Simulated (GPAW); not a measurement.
# Work function of honeycomb SnS monolayer at several levels, part 2 of 2

Aim: the work function of both faces of honeycomb SnS monolayer, and its spread over functionals and bases. Where a layer proves gapped, the work function hangs on where the smearing puts the Fermi level, and the band edges take its place.

GPAW 26.7.0; GPAW, PAW setups; layer in a repeated cell with vacuum, relaxation of atoms and in-plane cell (the session's first sound run).

So far, upper work function (eV): step 3 (plane waves, PBE) 4.37; step 4 (self-consistent run: xc = "vdW-DF2", GPAW, PAW setups, GPAW) 4.44; step 5 (self-consistent run: xc = "LDA") 4.60; step 6 (OptPBE vdW: xc = "optPBE-vdW", GPAW, PAW setups, GPAW) 4.37.

## (7) Self-consistent run: xc = "revPBE"

The same geometry under revPBE, to see how far the functional moves the levels against the vacuum.

File run.py:

```python
import json
import numpy as np
from ase import Atoms
from gpaw import GPAW, PW

slab = Atoms(
    ['S', 'Sn'],
    positions=[
        [1.87500, 1.08253, 9.00000],
        [0.00000, 2.16506, 10.46000]],
    cell=[[3.75, 0.0, 0.0], [-1.875, 3.2476, 0.0], [0.0, 0.0, 19.46]],
    pbc=[True, True, False])

slab.calc = GPAW(mode=PW(400), xc='revPBE', kpts={'size': (9, 9, 1), 'gamma': True},
                 occupations={'name': 'fermi-dirac', 'width': 0.05}, nbands='200%',
                 convergence={'density': 1e-05}, maxiter=200,
                 poissonsolver={'dipolelayer': 'xy'},
                 symmetry={'tolerance': 1e-3}, txt='slab.txt')
result = {}
energy = slab.get_potential_energy()
fermi = slab.calc.get_fermi_level()
v = slab.calc.get_electrostatic_potential().mean((0, 1)) - fermi
n = slab.calc.get_pseudo_density().mean((0, 1))
L = slab.cell[2, 2]
z = np.arange(len(v)) * L / len(v)
low, high = slab.positions[:, 2].min(), slab.positions[:, 2].max()
below, above = np.interp([low - 6.8, high + 6.8], z, v)
slopes = [np.interp(x, z, np.gradient(v, z)) for x in (low - 6.8, high + 6.8)]
eps = np.array([[slab.calc.get_eigenvalues(k, s) for k in range(len(slab.calc.get_ibz_k_points()))]
                for s in range(slab.calc.get_number_of_spins())]) - fermi
top, bottom = eps[eps < 0].max(), eps[eps > 0].min()
dipole = slab.get_dipole_moment()[2]
print(f'energy {energy:.4f} eV, Fermi level {fermi:.4f} eV, dipole {dipole:.5f} e A')
print(f'potential 6.8 A off the faces, from the Fermi level: lower {below:.4f} eV, upper {above:.4f} eV')
print(f'slope of the potential there: lower {slopes[0]:.5f}, upper {slopes[1]:.5f} eV/A')
print(f'nearest levels on the mesh: {top:.4f} and {bottom:.4f} eV')
print('magnetic moment', round(slab.get_magnetic_moment(), 3))
result.update(energy=energy, fermi=fermi, dipole=dipole, below=below, above=above, slopes=slopes, edges=[top, bottom],
              z=z.tolist(), v=v.tolist(), n=n.tolist(), positions=slab.positions.tolist(),
              forces=slab.get_forces(apply_constraint=False).tolist(), moments=slab.get_magnetic_moments().tolist())
json.dump(result, open('result.json', 'w'))
```

Launch:

```sh
> OMP_NUM_THREADS=1 OPENBLAS_NUM_THREADS=1 python run.py
```

Elapsed: 16 s, on 1 thread of Intel Xeon at 2.60GHz (Ice Lake), shared host; peak memory 0.19 GiB.

Numbers from this step:

| Quantity | Value |
| --- | --- |
| dipole along the normal | 0.07659 e·Å |
| levels nearest the Fermi level on the mesh | -1.174, 1.200 eV from the Fermi level |
| upper work function | 4.273 eV |
| lower work function | 5.411 eV |
| upper ionisation energy | 5.446 eV |

Electrostatic potential energy of an electron (without an applied field's), less the Fermi level, planar mean against z:

```
z (Å)  electrostatic potential energy of an electron (without an applied field's), less the Fermi level, planar mean (eV)
  0.0                                                                                                                4.84
  0.5                                                                                                                5.41
  1.0                                                                                                                5.41
  1.5                                                                                                                5.41
  2.0                                                                                                                5.41
  2.5                                                                                                                5.41
  3.0                                                                                                                5.41
  3.5                                                                                                                5.41
  4.0                                                                                                                5.41
  4.5                                                                                                                5.41
  5.0                                                                                                                5.41
  5.5                                                                                                                5.41
  6.0                                                                                                                5.41
  6.5                                                                                                                5.39
  7.0                                                                                                                5.33
  7.5                                                                                                                5.06
  8.0                                                                                                                3.75
  8.5                                                                                                               -2.08
  9.0                                                                                                               -12.9
  9.5                                                                                                               -6.11
 10.0                                                                                                               -9.28
 10.5                                                                                                               -15.7
 11.0                                                                                                               -6.39
 11.5                                                                                                               0.892
 12.0                                                                                                                3.30
 12.5                                                                                                                4.00
 13.0                                                                                                                4.19
 13.5                                                                                                                4.25
 14.0                                                                                                                4.27
 14.5                                                                                                                4.27
 15.0                                                                                                                4.27
 15.5                                                                                                                4.27
 16.0                                                                                                                4.27
 16.5                                                                                                                4.27
 17.0                                                                                                                4.27
 17.5                                                                                                                4.27
 18.0                                                                                                                4.27
 18.5                                                                                                                4.27
 19.0                                                                                                                4.27
```

The highest filled level lies 1.17 eV under the Fermi level, so the ionisation energy from the upper face is 4.273 + 1.17 = 5.446 eV, against 5.535 eV in the base run.

## (8) Self-consistent run: xc = "RPBE"

The same geometry under RPBE, to see how far the functional moves the levels against the vacuum.

run.py, as its differences from that of step 7:

```diff
@@ -13,3 +13,3 @@
 
-slab.calc = GPAW(mode=PW(400), xc='revPBE', kpts={'size': (9, 9, 1), 'gamma': True},
+slab.calc = GPAW(mode=PW(400), xc='RPBE', kpts={'size': (9, 9, 1), 'gamma': True},
                  occupations={'name': 'fermi-dirac', 'width': 0.05}, nbands='200%',
```

It took 16 s on 1 thread; peak memory 0.19 GiB.

Numbers from this step:

* dipole along the normal: 0.07736 e·Å
* levels nearest the Fermi level on the mesh: -1.178, 1.208 eV from the Fermi level
* upper work function: 4.264 eV
* lower work function: 5.414 eV
* upper ionisation energy: 5.442 eV

The highest filled level lies 1.18 eV under the Fermi level, so the ionisation energy from the upper face is 4.264 + 1.18 = 5.442 eV, against 5.535 eV in the base run.

## (9) Real-space grid: mode = "fd"

A real-space grid is a second complete basis, so it checks the plane-wave result.

run.py, as its differences from that of step 8:

```diff
@@ -3,3 +3,3 @@
 from ase import Atoms
-from gpaw import GPAW, PW
+from gpaw import GPAW
 
@@ -13,3 +13,3 @@
 
-slab.calc = GPAW(mode=PW(400), xc='RPBE', kpts={'size': (9, 9, 1), 'gamma': True},
+slab.calc = GPAW(mode='fd', h=0.18, xc='PBE', kpts={'size': (9, 9, 1), 'gamma': True},
                  occupations={'name': 'fermi-dirac', 'width': 0.05}, nbands='200%',
```

It took 73 s on 1 thread; peak memory 0.46 GiB.

Numbers from this step:

* dipole along the normal: 0.07576 e·Å
* levels nearest the Fermi level on the mesh: -1.173, 1.156 eV from the Fermi level
* upper work function: 4.364 eV
* lower work function: 5.490 eV
* upper ionisation energy: 5.537 eV

Table of electrostatic potential energy of an electron (without an applied field's), less the Fermi level, planar mean by z:

z (Å), electrostatic potential energy of an electron (without an applied field's), less the Fermi level, planar mean (eV) and a bar from the least value:
```
      0.0        4.9 #############################
      0.5        5.5 ##############################
      1.0        5.5 ##############################
      1.5        5.5 ##############################
      2.0        5.5 ##############################
      2.5        5.5 ##############################
      3.0        5.5 ##############################
      3.5        5.5 ##############################
      4.0        5.5 ##############################
      4.5        5.5 ##############################
      5.0        5.5 ##############################
      5.5        5.5 ##############################
      6.0        5.5 ##############################
      6.5        5.5 ##############################
      7.0        5.4 ##############################
      7.5        5.1 #############################
      8.0        3.8 ############################
      8.5       -2.0 ###################
      9.0      -13.0 ####
      9.5       -6.1 ##############
     10.0       -9.2 #########
     10.5      -15.6 
     11.0       -6.3 #############
     11.5        1.0 ########################
     12.0        3.4 ###########################
     12.5        4.1 ############################
     13.0        4.3 ############################
     13.5        4.3 ############################
     14.0        4.4 ############################
     14.5        4.4 ############################
     15.0        4.4 ############################
     15.5        4.4 ############################
     16.0        4.4 ############################
     16.5        4.4 ############################
     17.0        4.4 ############################
     17.5        4.4 ############################
     18.0        4.4 ############################
     18.5        4.4 ############################
     19.0        4.4 ############################
```

The highest filled level lies 1.17 eV under the Fermi level, so the ionisation energy from the upper face is 4.364 + 1.17 = 5.537 eV, against 5.535 eV in the base run.

## (10) Atomic orbitals: mode = "lcao"

Atom-centred orbitals end a few angstrom from the surface, which tests how much the density's tail matters.

run.py, as its differences from that of step 9:

```diff
@@ -13,4 +13,4 @@
 
-slab.calc = GPAW(mode='fd', h=0.18, xc='PBE', kpts={'size': (9, 9, 1), 'gamma': True},
-                 occupations={'name': 'fermi-dirac', 'width': 0.05}, nbands='200%',
+slab.calc = GPAW(mode='lcao', basis='dzp', h=0.18, xc='PBE', kpts={'size': (9, 9, 1), 'gamma': True},
+                 occupations={'name': 'fermi-dirac', 'width': 0.05}, nbands='120%',
                  convergence={'density': 1e-05}, maxiter=200,
```

The job ended after 24 s (1 thread; peak memory 0.27 GiB).

Numbers from this step:

```yaml
dipole_along_the_normal: 0.08652 e·Å
levels_nearest_the_fermi_level_on_the_mesh: -1.232, 1.061 eV from the Fermi level
upper_work_function: 4.047 eV
lower_work_function: 5.333 eV
upper_ionisation_energy: 5.279 eV
```

Electrostatic potential energy of an electron (without an applied field's), less the Fermi level, planar mean against z:

```
z (Å)  electrostatic potential energy of an electron (without an applied field's), less the Fermi level, planar mean (eV)
    0                                                                                                                4.69
    1                                                                                                                5.33
    2                                                                                                                5.33
    3                                                                                                                5.33
    4                                                                                                                5.33
    5                                                                                                                5.33
    6                                                                                                                5.33
    7                                                                                                                5.31
    8                                                                                                                3.76
    9                                                                                                               -13.2
   10                                                                                                               -9.51
   11                                                                                                               -6.44
   12                                                                                                                3.22
   13                                                                                                                4.02
   14                                                                                                                4.05
   15                                                                                                                4.05
   16                                                                                                                4.05
   17                                                                                                                4.05
   18                                                                                                                4.05
   19                                                                                                                4.05
```

The highest filled level lies 1.23 eV under the Fermi level, so the ionisation energy from the upper face is 4.047 + 1.23 = 5.279 eV, against 5.535 eV in the base run.

## (11) All levels side by side

Times are for 1 thread of Intel Xeon at 2.60GHz (Ice Lake), shared host. Results by setting:

```
no.         run  upper ionisation energy (eV)  time  memory (GiB)
  1          pw                         5.535  15 s          0.19
  2     vdW DF2                         5.773  27 s          0.34
  3         LDA                         5.755  15 s          0.18
  4  optPBE vdW                         5.684  27 s          0.34
  5      revPBE                         5.446  16 s          0.19
  6        RPBE                         5.442  16 s          0.19
  7          fd                         5.537  73 s          0.46
  8        lcao                         5.279  24 s          0.27
```

## (12) Side by side

Results and costs are gathered.

This step: comparison of work functions, dipole and cost (GPAW 26.7.0).

Ladder, by row:

```
      step  code  work function, upper (eV)  work function, lower (eV)  dipole (e Å)  wall time (s)  peak memory (GiB)  threads
        pw  GPAW                      4.365                      5.497       0.07612           14.9               0.19        1
   vdW-DF2  GPAW                      4.437                      5.763       0.08921          27.47               0.34        1
       LDA  GPAW                      4.604                      5.717       0.07484          14.77               0.18        1
optPBE-vdW  GPAW                       4.37                       5.59       0.08207          26.87               0.34        1
    revPBE  GPAW                      4.273                      5.411       0.07659          15.98               0.19        1
      RPBE  GPAW                      4.264                      5.414       0.07736          15.97               0.19        1
        fd  GPAW                      4.364                       5.49       0.07576          73.35               0.46        1
      lcao  GPAW                      4.047                      5.333       0.08652          23.67               0.27        1
```

## (13) A changed run

One more run, with changed settings.

This step: GPAW, PAW setups; slab in vacuum (GPAW 26.7.0).

run.py, as its differences from that of step 10:

```diff
@@ -3,3 +3,3 @@
 from ase import Atoms
-from gpaw import GPAW
+from gpaw import GPAW, PW
 
@@ -13,5 +13,5 @@
 
-slab.calc = GPAW(mode='lcao', basis='dzp', h=0.18, xc='PBE', kpts={'size': (9, 9, 1), 'gamma': True},
-                 occupations={'name': 'fermi-dirac', 'width': 0.05}, nbands='120%',
-                 convergence={'density': 1e-05}, maxiter=200,
+slab.calc = GPAW(mode=PW(400), xc='PBE', kpts={'size': (9, 9, 1), 'gamma': True},
+                 occupations={'name': 'fermi-dirac', 'width': 0.05}, nbands='80%',
+                 convergence={'density': 1e-05}, maxiter=100,
                  poissonsolver={'dipolelayer': 'xy'},
```

The job ended after 0.81 s (1 thread; peak memory 0.1 GiB).

The program refused the input before any cycle.

The program's message: “ValueError: Too few bands! Electrons: 20.0, bands: 80%”

The change that led to it: nbands = "80 % of the filled bands".

## (14) Outcome

```json
{
  "work function, upper and lower face (Fermi level placed in the gap by the smearing)": "4.365 and 5.497 eV",
  "ionisation energy from the upper face (highest filled level on the mesh)": "5.53 eV",
  "electron affinity from the upper face (lowest empty Kohn-Sham level on the mesh)": "3.20 eV",
  "dipole along the normal": "0.0761 e Å"
}
```

**Reading.** With plane waves and PBE the ionisation energy from the upper face is 5.53 eV and the Kohn-Sham electron affinity 3.20 eV. The two faces differ by 1.1 eV, the step that the slab's dipole makes (e p/(ε0 A) gives 1.1 eV), so the dipole layer is needed. The levels nearest the Fermi level on the mesh lie 2.33 eV apart, so the slab is gapped there: the smearing puts the Fermi level inside the gap, and from either face the ionisation energy is the work function plus 1.2 eV. Both are Kohn-Sham levels on the mesh, and semilocal gaps are too small, so the affinity tends to come out too large and the ionisation energy too small. Work functions of a gapped slab move with the place of the Fermi level in the gap; over the runs without a planted fault the highest filled level on the mesh lies 5.28 (lcao) to 5.77 eV (vdW-DF2) under the upper vacuum level. The relaxation of atoms and cell ran in a fully periodic cell without the dipole layer, so the atoms of this polar layer felt a small spurious field. The layer's cell and atoms come from the relaxation; spin-orbit coupling and temperature are left out.

[Logs are printed without paths, hosts, clocks, repeated set-up lines and the standing remarks that a program may print on its own settings, such as how far it seeks lower states.]

[Hosts, paths, dates, database ids (printed as entryN), source tags and the programs' standing remarks are cut or masked in the printed files.]
